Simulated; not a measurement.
**5-layer 1T-ZnBr2 (AA) in a perpendicular field**

Wanted: the out-of-plane response of the 5-layer 1T-ZnBr2 (AA). A positive field points along +c.

Main program and level: unnamed code; plane-wave DFT, PBE-D3(BJ), built-in PAW.

This is a report of a sequence of runs, with most program output left out.

### 1. The structure

The cell holds 15 atoms: 10 Br and 5 Zn. Cell: a = 3.315 Å, b = 3.315 Å, c = 84.833 Å, α = 90.0°, β = 90.0°, γ = 120.0°. Regions: layer 1: 1T-ZnBr2, 3 atoms (2 Br and 1 Zn); layer 2: 1T-ZnBr2, 3 atoms (2 Br and 1 Zn); layer 3: 1T-ZnBr2, 3 atoms (2 Br and 1 Zn); layer 4: 1T-ZnBr2, 3 atoms (2 Br and 1 Zn); layer 5: 1T-ZnBr2, 3 atoms (2 Br and 1 Zn). Vacuum lies along c.

### 2. Relaxation

The starting cell is a guess, so the in-plane lattice and the atoms are relaxed first, with the slab cut off from its images along the normal.

input.yaml reads:

```yaml
crystal:
  lattice:
    - [3.314594, 0.0, 0.0]
    - [-1.657297, 2.8705226072, 0.0]
    - [0.0, 0.0, 84.8331638524]
  atoms:
    - { symbol: Br, position: [0.6666666667, 0.3333333333, 0.3412580492] }
    - { symbol: Zn, position: [0.0, 0.0, 0.3579180005] }
    - { symbol: Br, position: [0.3333333333, 0.6666666667, 0.3745779519] }
    - { symbol: Br, position: [0.6666666667, 0.3333333333, 0.4122990489] }
    - { symbol: Zn, position: [0.0, 0.0, 0.4289590003] }
    - { symbol: Br, position: [0.3333333333, 0.6666666667, 0.4456189517] }
    - { symbol: Br, position: [0.6666666667, 0.3333333333, 0.4833400486] }
    - { symbol: Zn, position: [0.0, 0.0, 0.5] }
    - { symbol: Br, position: [0.3333333333, 0.6666666667, 0.5166599514] }
    - { symbol: Br, position: [0.6666666667, 0.3333333333, 0.5543810483] }
    - { symbol: Zn, position: [0.0, 0.0, 0.5710409997] }
    - { symbol: Br, position: [0.3333333333, 0.6666666667, 0.5877009511] }
    - { symbol: Br, position: [0.6666666667, 0.3333333333, 0.6254220481] }
    - { symbol: Zn, position: [0.0, 0.0, 0.6420819995] }
    - { symbol: Br, position: [0.3333333333, 0.6666666667, 0.6587419508] }
  periodic: [true, true, false]
kpoints:
  mp_grid: { grid: [12, 12, 1] }
hamiltonian:
  xc: pbe
  dispersion: d3bj
scf:
  occupations: { method: fermi_dirac, width: 0.05 }
  convergence: { dr2_threshold: 1.0e-09 }
relax:
  f_tol: 0.004
  max_steps: 90
  cell: {}
output:
  write_potential: true
  write_density: true
  volumetric_format: npy
```

Command:

```console
$ dft run input.yaml --threads 4 --pin off --max-ram 16384MiB --backend cpu --events-out ev --progress --plain --runs-dir out
```

Elapsed: 11 min, on 4 threads of Arm Neoverse N1, shared host; peak memory 2.9 GiB.

The steps of the relaxation:

```
step  energy less that of the first step (eV)  largest force component (eV/Å)  volume (Å³)
   1                                   0.0000                          2.7501       807.16
   2                                  -4.9681                          0.7952       887.59
   3                                  -6.2894                          0.4948       972.76
   4                                  -6.5899                          0.0996      1015.41
   5                                  -6.6116                          0.0161      1026.21
   6                                  -6.6160                          0.0064      1024.94
   7                                  -6.6189                          0.0231      1024.70
   8                                  -6.6197                          0.0030      1022.65
   9                                  -6.6196                          0.0012      1023.13
 10*                                  -6.6752                          0.0047      1023.13
  11                                  -6.6767                          0.0076      1028.63
  12                                  -6.6767                          0.0026      1029.75
 13*                                  -6.6774                          0.0026      1029.75
```

Relaxation steps marked * repeat the geometry before them on a plane-wave basis chosen anew for their cell, so energy and pressure can jump there.

The run keeps the 12 symmetry operations that it works with, so distortions that break them were not tested.

```
cell as run  before  after   change
      a (Å)   3.315  3.744  +13.0 %
      b (Å)   3.315  3.744  +13.0 %
```

The atoms that moved most (Å, along periodic axes as changes of fractional coordinates times the final cell, across vacuum about the mean position):

```
atom     dx     dy      dz  length
 Br1  0.000  0.000  -0.472   0.472
Br15  0.000  0.000   0.472   0.472
 Zn2  0.000  0.000  -0.393   0.393
Zn14  0.000  0.000   0.393   0.393
 Br3  0.000  0.000  -0.319   0.319
Br13  0.000  0.000   0.319   0.319
 Br4  0.000  0.000  -0.267   0.267
Br12  0.000  0.000   0.267   0.267
```

This step gave:

```
gap on the k-mesh : 3.245 eV
```

The lattice constant a goes from 3.315 to 3.744 Å.

### 3. Atoms held, field 0, start network

A sawtooth potential applies the field, turning back in the middle of the vacuum. With the dipole correction the typed value is the field outside the slab. The induced dipole is small, so the SCF threshold is tight.

The cell differs from the one that the last finished run ended in (c 84.833 → 45.876 Å).

input.yaml reads:

```yaml
crystal:
  lattice:
    - [3.7438461054, 0.0, 0.0]
    - [-1.8719230527, 3.2422658351, 0.0]
    - [0.0, 0.0, 45.8761974121]
  atoms:
    - { symbol: Br, position: [0.6666666667, 0.3333333333, 0.1961801655] }
    - { symbol: Zn, position: [0.0, 0.0, 0.2287060681] }
    - { symbol: Br, position: [0.3333333333, 0.6666666667, 0.2611164494] }
    - { symbol: Br, position: [0.6666666667, 0.3333333333, 0.3319990776] }
    - { symbol: Zn, position: [0.0, 0.0, 0.3643955021] }
    - { symbol: Br, position: [0.3333333333, 0.6666666667, 0.3968030687] }
    - { symbol: Br, position: [0.6666666667, 0.3333333333, 0.4675970665] }
    - { symbol: Zn, position: [0.0, 0.0, 0.5] }
    - { symbol: Br, position: [0.3333333333, 0.6666666667, 0.5324029335] }
    - { symbol: Br, position: [0.6666666667, 0.3333333333, 0.6031969313] }
    - { symbol: Zn, position: [0.0, 0.0, 0.6356044979] }
    - { symbol: Br, position: [0.3333333333, 0.6666666667, 0.6680009224] }
    - { symbol: Br, position: [0.6666666667, 0.3333333333, 0.7388835506] }
    - { symbol: Zn, position: [0.0, 0.0, 0.7712939319] }
    - { symbol: Br, position: [0.3333333333, 0.6666666667, 0.8038198345] }
kpoints:
  mp_grid: { grid: [18, 18, 1] }
  band_path:
    path: [[0, 0, 0], [0.5, 0, 0], [0.33333333, 0.33333333, 0], [0, 0, 0]]
    npoints: 16
hamiltonian:
  xc: pbe
  dispersion: d3bj
scf:
  occupations: { method: fermi_dirac, width: 0.02585 }
  convergence: { dr2_threshold: 1.0e-10 }
efield:
  axis: 3
  dipole_correction: true
  ramp_position: 0.97
  ramp_width: 0.06
  amplitude: 0
output:
  dos: { projected: true, e_range: [-6, 5] }
  write_potential: true
  write_density: true
  volumetric_format: npy
  elf: true
```

It took 3.5 min on 4 threads; peak memory 2.5 GiB.

Numbers from this step:

* gap on the k-mesh: 3.241 eV
* dipole along the normal: -1.58e-6 e·Å
* gap along the path: 3.240 eV
* smallest direct gap along the path: 3.274 eV
* ionisation energy, upper face: 6.958 eV
* electron affinity, upper face: 3.718 eV
* gap, the smaller of path and mesh: 3.240 eV

Running mean over a fixed 2.7 Å (it still follows the layers) of the planar mean; the ramp of the sawtooth is left out. The electron's electrostatic potential energy less the Fermi level by z:

z (Å), electron's electrostatic potential energy less the Fermi level (eV) and a bar from the least value:
```
        4       5.29 ##############################
        5       5.29 ##############################
        6       5.26 ##############################
        7       4.57 ############################
        8      -0.09 ################
        9      -3.73 ######
       10      -5.85 
       11      -5.88 
       12      -3.71 ######
       13      -0.37 ###############
       14       0.38 #################
       15      -2.95 ########
       16      -5.93 
       17      -5.75 
       18      -4.56 ####
       19      -1.18 #############
       20       0.89 ##################
       21      -2.22 ##########
       22      -5.62 #
       23      -5.66 #
       24      -5.30 ##
       25      -1.85 ###########
       26       1.02 ###################
       27      -1.57 ############
       28      -4.99 ##
       29      -5.69 #
       30      -5.81 
       31      -2.53 #########
       32       0.73 ##################
       33      -0.83 ##############
       34      -4.18 #####
       35      -5.79 
       36      -5.91 
       37      -3.26 #######
       38       0.52 #################
       39       4.82 #############################
       40       5.27 ##############################
       41       5.29 ##############################
       42       5.29 ##############################
```

The density of states has structure finer than the step of the table below, so its rows give means over 0.25 eV, whole bins alone (the curve runs from -6 to 3.57 eV). Peaks (eV: height): -5.780: 32.9, -5.500: 21.3, -5.450: 23.6, -3.160: 19.9, -2.200: 35.1, -2.000: 46.5, 2.410: 16.0.

Table of density of states by energy, zero at the Fermi level of the run, which the smearing sets inside the gap; means over each step:

energy (eV), density of states (states/eV a cell) and a bar:
```
    -5.75       20.8 ###################
    -5.50       13.7 ############
    -5.25        5.4 #####
    -5.00        6.1 #####
    -4.75        9.2 ########
    -4.50        8.3 #######
    -4.25        7.1 ######
    -4.00        9.1 ########
    -3.75       13.2 ############
    -3.50       15.7 ##############
    -3.25       18.2 ################
    -3.00       11.6 ##########
    -2.75       11.3 ##########
    -2.50       15.9 ##############
    -2.25       25.5 #######################
    -2.00       33.5 ##############################
    -1.75       13.4 ############
    -1.50        0.0 
    -1.25        0.0 
    -1.00        0.0 
    -0.75        0.0 
    -0.50        0.0 
    -0.25        0.0 
     0.00        0.0 
     0.25        0.0 
     0.50        0.0 
     0.75        0.0 
     1.00        0.0 
     1.25        0.0 
     1.50        0.0 
     1.75        1.5 #
     2.00        5.2 #####
     2.25        8.8 ########
     2.50       12.6 ###########
     2.75       11.7 ###########
     3.00        0.4 
     3.25        0.0
```

Projected DOS per atom over height of the atomic layer and energy from the Fermi level. Layers: Br Zn Br Br Zn Br Br Zn Br Br Zn Br Br Zn Br from below.

Values in states/eV, 22 rows by 15 columns, each cell a mean:
```
0.00 0.00 0.00 0.00 0.00 0.00 0.00 0.00 0.00 0.00 0.00 0.00 0.00 0.00 0.00
0.21 0.57 0.22 0.23 0.64 0.23 0.23 0.62 0.23 0.23 0.64 0.23 0.22 0.57 0.21
0.44 1.31 0.44 0.41 1.23 0.41 0.42 1.25 0.42 0.41 1.23 0.41 0.44 1.31 0.44
0.18 0.59 0.18 0.17 0.58 0.18 0.18 0.58 0.18 0.18 0.58 0.17 0.18 0.59 0.18
0.01 0.03 0.01 0.01 0.05 0.01 0.01 0.05 0.01 0.01 0.05 0.01 0.01 0.03 0.01
0.00 0.00 0.00 0.00 0.00 0.00 0.00 0.00 0.00 0.00 0.00 0.00 0.00 0.00 0.00
0.00 0.00 0.00 0.00 0.00 0.00 0.00 0.00 0.00 0.00 0.00 0.00 0.00 0.00 0.00
0.00 0.00 0.00 0.00 0.00 0.00 0.00 0.00 0.00 0.00 0.00 0.00 0.00 0.00 0.00
0.00 0.00 0.00 0.00 0.00 0.00 0.00 0.00 0.00 0.00 0.00 0.00 0.00 0.00 0.00
0.00 0.00 0.00 0.00 0.00 0.00 0.00 0.00 0.00 0.00 0.00 0.00 0.00 0.00 0.00
0.00 0.00 0.00 0.00 0.00 0.00 0.00 0.00 0.00 0.00 0.00 0.00 0.00 0.00 0.00
0.01 0.00 0.01 0.01 0.00 0.01 0.01 0.00 0.01 0.01 0.00 0.01 0.01 0.00 0.01
2.23 0.21 2.36 2.52 0.23 2.52 2.46 0.22 2.46 2.52 0.23 2.52 2.36 0.21 2.23
2.43 0.20 2.31 1.99 0.17 2.02 2.07 0.18 2.07 2.02 0.17 1.99 2.31 0.20 2.43
1.23 0.06 0.99 1.14 0.08 1.11 1.12 0.08 1.12 1.11 0.08 1.14 0.99 0.06 1.23
1.55 0.06 1.47 1.52 0.06 1.52 1.49 0.06 1.49 1.52 0.06 1.52 1.47 0.06 1.55
1.39 0.07 1.44 1.42 0.08 1.41 1.44 0.08 1.44 1.41 0.08 1.42 1.44 0.07 1.39
0.74 0.07 0.80 0.83 0.07 0.83 0.83 0.07 0.83 0.83 0.07 0.83 0.80 0.07 0.74
0.77 0.07 0.82 0.77 0.08 0.77 0.77 0.08 0.77 0.77 0.08 0.77 0.82 0.07 0.77
0.64 0.05 0.64 0.69 0.07 0.69 0.69 0.07 0.69 0.69 0.07 0.69 0.64 0.05 0.64
0.64 0.54 0.67 0.63 0.47 0.63 0.62 0.47 0.62 0.63 0.47 0.63 0.67 0.54 0.64
0.78 1.09 0.86 0.87 1.14 0.87 0.88 1.14 0.88 0.87 1.14 0.87 0.86 1.09 0.78
```
Columns: height of the atomic layer (Å) from 9 to 36.9 (not evenly spaced); rows upwards: energy from the Fermi level (eV) from -5.96 to 3.49.

The electronic bands at the labelled points (eV, zero at the Fermi level of the run, which the smearing sets inside the gap):

```
  point  band 62  band 63  band 64  band 65  band 66  band 67  band 68  band 69
      Γ    -1.71    -1.71    -1.70    -1.70     1.58     1.77     2.06     2.36
halfway    -1.83    -1.78    -1.74    -1.71     2.44     2.53     2.64     2.75
      M    -1.98    -1.92    -1.87    -1.84     1.72     1.73     1.78     1.86
halfway    -2.17    -2.10    -2.02    -2.00     2.24     2.27     2.30     2.33
      K    -2.17    -2.17    -2.05    -2.05     2.29     2.41     2.57     2.74
halfway    -2.04    -1.93    -1.87    -1.84     2.75     2.77     2.80     2.82
      Γ    -1.71    -1.71    -1.70    -1.70     1.58     1.77     2.06     2.36
```

Electrostatic potential energy in the ca plane at fractional y = 0.000, with atoms of Zn within 0.2 Å of it. With pseudopotentials it is smooth inside the atoms' cores, unlike the true potential.

Ten even steps from '0' (-33 eV) to '9' (7 eV), each cell a mean:
```
99999999999999999999985000178999999999851001
99999999999999999999987412589999999999874224
99999999999999999999988777889999999999888778
99999999999999999998888988888899999998888889
99999999999999999998888999988889999988889999
99999999999999999998888999988889999988889999
99999999999999999999888888888899999998888888
99999999999999999999998645789999999999986446
99999999999999999999986100379999999999862002
99999999999999999999984000168999999999850000
```
Columns run along c (16.0 Å, from fractional 0.04 to 0.39 of the cell; values clipped at the 3rd and 97th percentile), rows up along a (3.7 Å). Atoms in or near the plane, at fractional coordinates: Zn at (0.23, 0.00), Zn at (0.36, 0.00).

Valence density in the ca plane at fractional y = 0.000, with atoms of Zn within 0.2 Å of it. It is the smooth field of the valence electrons, not physical close to the nuclei.

Ten steps, logarithmic in the rise over the least value, from '0' (0 e/Å³) to '9' (30 e/Å³), each cell a mean:
```
00000000000000000000002587410000000000015884
00000000000000000000001243210000000000012332
00000000000000000000111111111000000001111111
00000000000000000001111000111110000011110000
00000000000000000001111000111110000011110000
00000000000000000001111000111110000011110000
00000000000000000001111100111100000001111001
00000000000000000000001122110000000000011221
00000000000000000000001465310000000000013663
00000000000000000000002699410000000000025995
```
Columns run along c (16.0 Å, from fractional 0.04 to 0.39 of the cell), rows up along a (3.7 Å). Atoms in or near the plane, at fractional coordinates: Zn at (0.23, 0.00), Zn at (0.36, 0.00).

ELF in the ca plane at fractional y = 0.000, with atoms of Zn within 0.2 Å of it. It is the smooth field of the valence electrons, not physical close to the nuclei.

Ten even steps from '0' (0.00) to '9' (0.80), each cell a mean:
```
00000000000000000000111000111000000000110001
00000000000000000012221111112210000112211111
00000000000000001246653111246653001356642112
00000000000000013579986311479985102689973113
00000000000000014789997311589996102799984114
00000000000000013689997311589996102799974114
00000000000000002467875211368874101578752112
00000000000000000123432111124431000234421111
00000000000000000000111100111100000001111001
00000000000000000000011000011000000000110000
```
Columns run along c (16.0 Å, from fractional 0.04 to 0.39 of the cell), rows up along a (3.7 Å). Atoms in or near the plane, at fractional coordinates: Zn at (0.23, 0.00), Zn at (0.36, 0.00).

The gap is 3.24 eV, with the valence edge 6.96 eV and the conduction edge 3.72 eV under the upper vacuum level.

### 4. Single point, field 0.1 V/Å

Changes to input.yaml since step 3:

```diff
@@ -37,5 +37,4 @@
   ramp_width: 0.06
-  amplitude: 0
+  amplitude: 0.1
 output:
-  dos: { projected: true, e_range: [-6, 5] }
   write_potential: true
@@ -43,2 +42 @@
   volumetric_format: npy
-  elf: true
```

The job ended after 3.7 min (4 threads; peak memory 2.4 GiB).

The dipole is 0.154 e·Å, and the gap 2.798 eV.

### 5. Atoms held, field -0.1 V/Å

Changes to input.yaml since step 4:

```diff
@@ -37,3 +37,3 @@
   ramp_width: 0.06
-  amplitude: 0.1
+  amplitude: -0.1
 output:
```

Run time: 3.7 min. Hardware: 4 threads; peak memory 2.4 GiB.

The dipole is -0.154 e·Å, and the gap 2.798 eV.

### 6. Atoms held, field 0.2 V/Å

Changes to input.yaml since step 5:

```diff
@@ -37,3 +37,3 @@
   ramp_width: 0.06
-  amplitude: -0.1
+  amplitude: 0.2
 output:
```

It took 3.7 min on 4 threads; peak memory 2.4 GiB.

The dipole is 0.307 e·Å, and the gap 2.161 eV.

### 7. Single point, field 0.3 V/Å

Changes to input.yaml since step 6:

```diff
@@ -37,3 +37,3 @@
   ramp_width: 0.06
-  amplitude: 0.2
+  amplitude: 0.3
 output:
```

Elapsed: 3.8 min, on 4 threads; peak memory 2.4 GiB; 15 min of CPU time.

The dipole is 0.461 e·Å, and the gap 1.501 eV.

### 8. Response, atoms held

This step: plane-wave DFT, PBE-D3(BJ), built-in PAW; response to a field along the normal, atoms held.

The dipoles give the slope, and the difference of two potentials shows where the field is screened.

Numbers from this step:

| Quantity | Value |
| --- | --- |
| equivalent conductor thickness p/(ε₀AE) | 22.90 Å |
| distance between the outer atoms | 27.88 Å |

Dipole of the cell against applied field:

| applied field (V/Å) | dipole of the cell (e·Å) |
| --- | --- |
| -0.100 | -0.154 |
| 0.000 | -1.6e-6 |
| 0.100 | 0.154 |
| 0.200 | 0.307 |
| 0.300 | 0.461 |

The local field over applied field oscillates, so the rows of the table below give means over windows of 6.16 Å about each position, cut where the curve ends. Its maxima inside the range that stand out by 2 % of the span (Å: value): 13.6: 0.426, 19.8: 0.424, 26.1: 0.424, 32.3: 0.426. Its minima: 10.5: 0.140, 16.8: 0.139, 22.9: 0.138, 29.1: 0.139, 35.3: 0.140.

Local field over the applied field, running mean. From the potentials at -0.1 and 0.1 V/Å; running mean over 2.8 Å. Local field over applied field against z; means over each step:

```csv
z (Å),local field over applied field
7.09,0.669
13.25,0.267
19.41,0.266
25.57,0.266
31.73,0.267
37.89,0.546
```

The induced electron density oscillates, so the rows of the table below give means over windows of 3.01 Å about each position, cut where the curve ends. Its maxima inside the range that stand out by 2 % of the span (Å: e/Å³ per V/Å): 8.2: 0.00347, 11.0: 0.00147, 14.3: 0.00307, 17.3: 0.00144, 20.5: 0.00303, 23.5: 0.00146, 26.8: 0.00307, 29.7: 0.00142, 33.0: 0.00306, 36.0: 0.00150. Its minima: 9.9: -0.00150, 12.9: -0.00306, 16.2: -0.00142, 19.1: -0.00307, 22.4: -0.00146, 25.4: -0.00303, 28.7: -0.00138, 31.5: -0.00307, 34.8: -0.00147, 37.8: -0.00363.

Electrons, planar mean, per unit field. The induced electron density by z; means over each step:

```
z (Å)  induced electron density (e/Å³ per V/Å)
 5.52                                   1.5e-4
 8.53                                  0.00134
11.54                                  -6.0e-4
14.55                                   7.0e-4
17.56                                  -5.1e-4
20.57                                   5.7e-4
23.58                                  -3.8e-4
26.59                                   4.1e-4
29.60                                  -2.5e-4
32.61                                   2.4e-4
35.62                                  -1.4e-4
38.63                                 -0.00154
```

The smaller of the gaps on the path and on the k-mesh, counted as 0 under 0.03 eV; in a wide-gap layer a fall can come from a state in the tilted vacuum. The gap by applied field:

```csv
applied field (V/Å),gap (eV)
-0.100,2.80
0.000,3.24
0.100,2.80
0.200,2.16
0.300,1.50
```

By hand: between -0.1 and 0.1 V/Å the dipole changes by 0.3072 e·Å, a slope of 1.536 e·Å²/V. A perfect conductor of thickness t has p = ε₀AEt, so t = 180.95 × 1.536 / 12.139 = 22.90 Å (e/ε₀ = 180.95 V·Å, A in Å²).

The induced dipole is that of a conductor 22.90 Å thick.

### 9. What came out

```
gap without field                          : 3.24 eV
ionisation energy, upper face              : 6.96 eV
electron affinity, upper face              : 3.72 eV
equivalent conductor thickness, atoms held : 22.9 Å
```

What this shows: The induced dipole equals that of a perfect conductor 22.90 Å thick, while the outer atoms lie 27.88 Å apart; an out-of-plane ε follows only once a thickness t is chosen, by 1 − 1/ε = 22.90 Å / t. The gap goes from 3.24 eV to 1.50 eV at 0.3 V/Å. In a field the lowest empty level of a wide-gap layer can be a state in the vacuum, whose place depends on the cell. With the field reversed the gap is 2.80 eV at -0.1 V/Å. Semilocal functionals give gaps that are too small, and excitons are not included. Spin-orbit coupling is left out.

[Logs are printed without paths, hosts, clocks, repeated set-up lines and the standing remarks that a program may print on its own settings, such as how far it seeks lower states.]

[Hosts, paths, dates, database ids (printed as entryN), source tags and the programs' standing remarks are cut or masked in the printed files.]

[Maps of the electrostatic potential energy from the program leave out the sawtooth potential of an applied field or a dipole correction, so their vacuum need not be flat; planar profiles and work functions include it.]

[The density of states shown here was stored with 400 of the rows of the run's finer table, so its peaks can read low, often by over a quarter, or be missed, and its means over a window can be off by a tenth or more.]
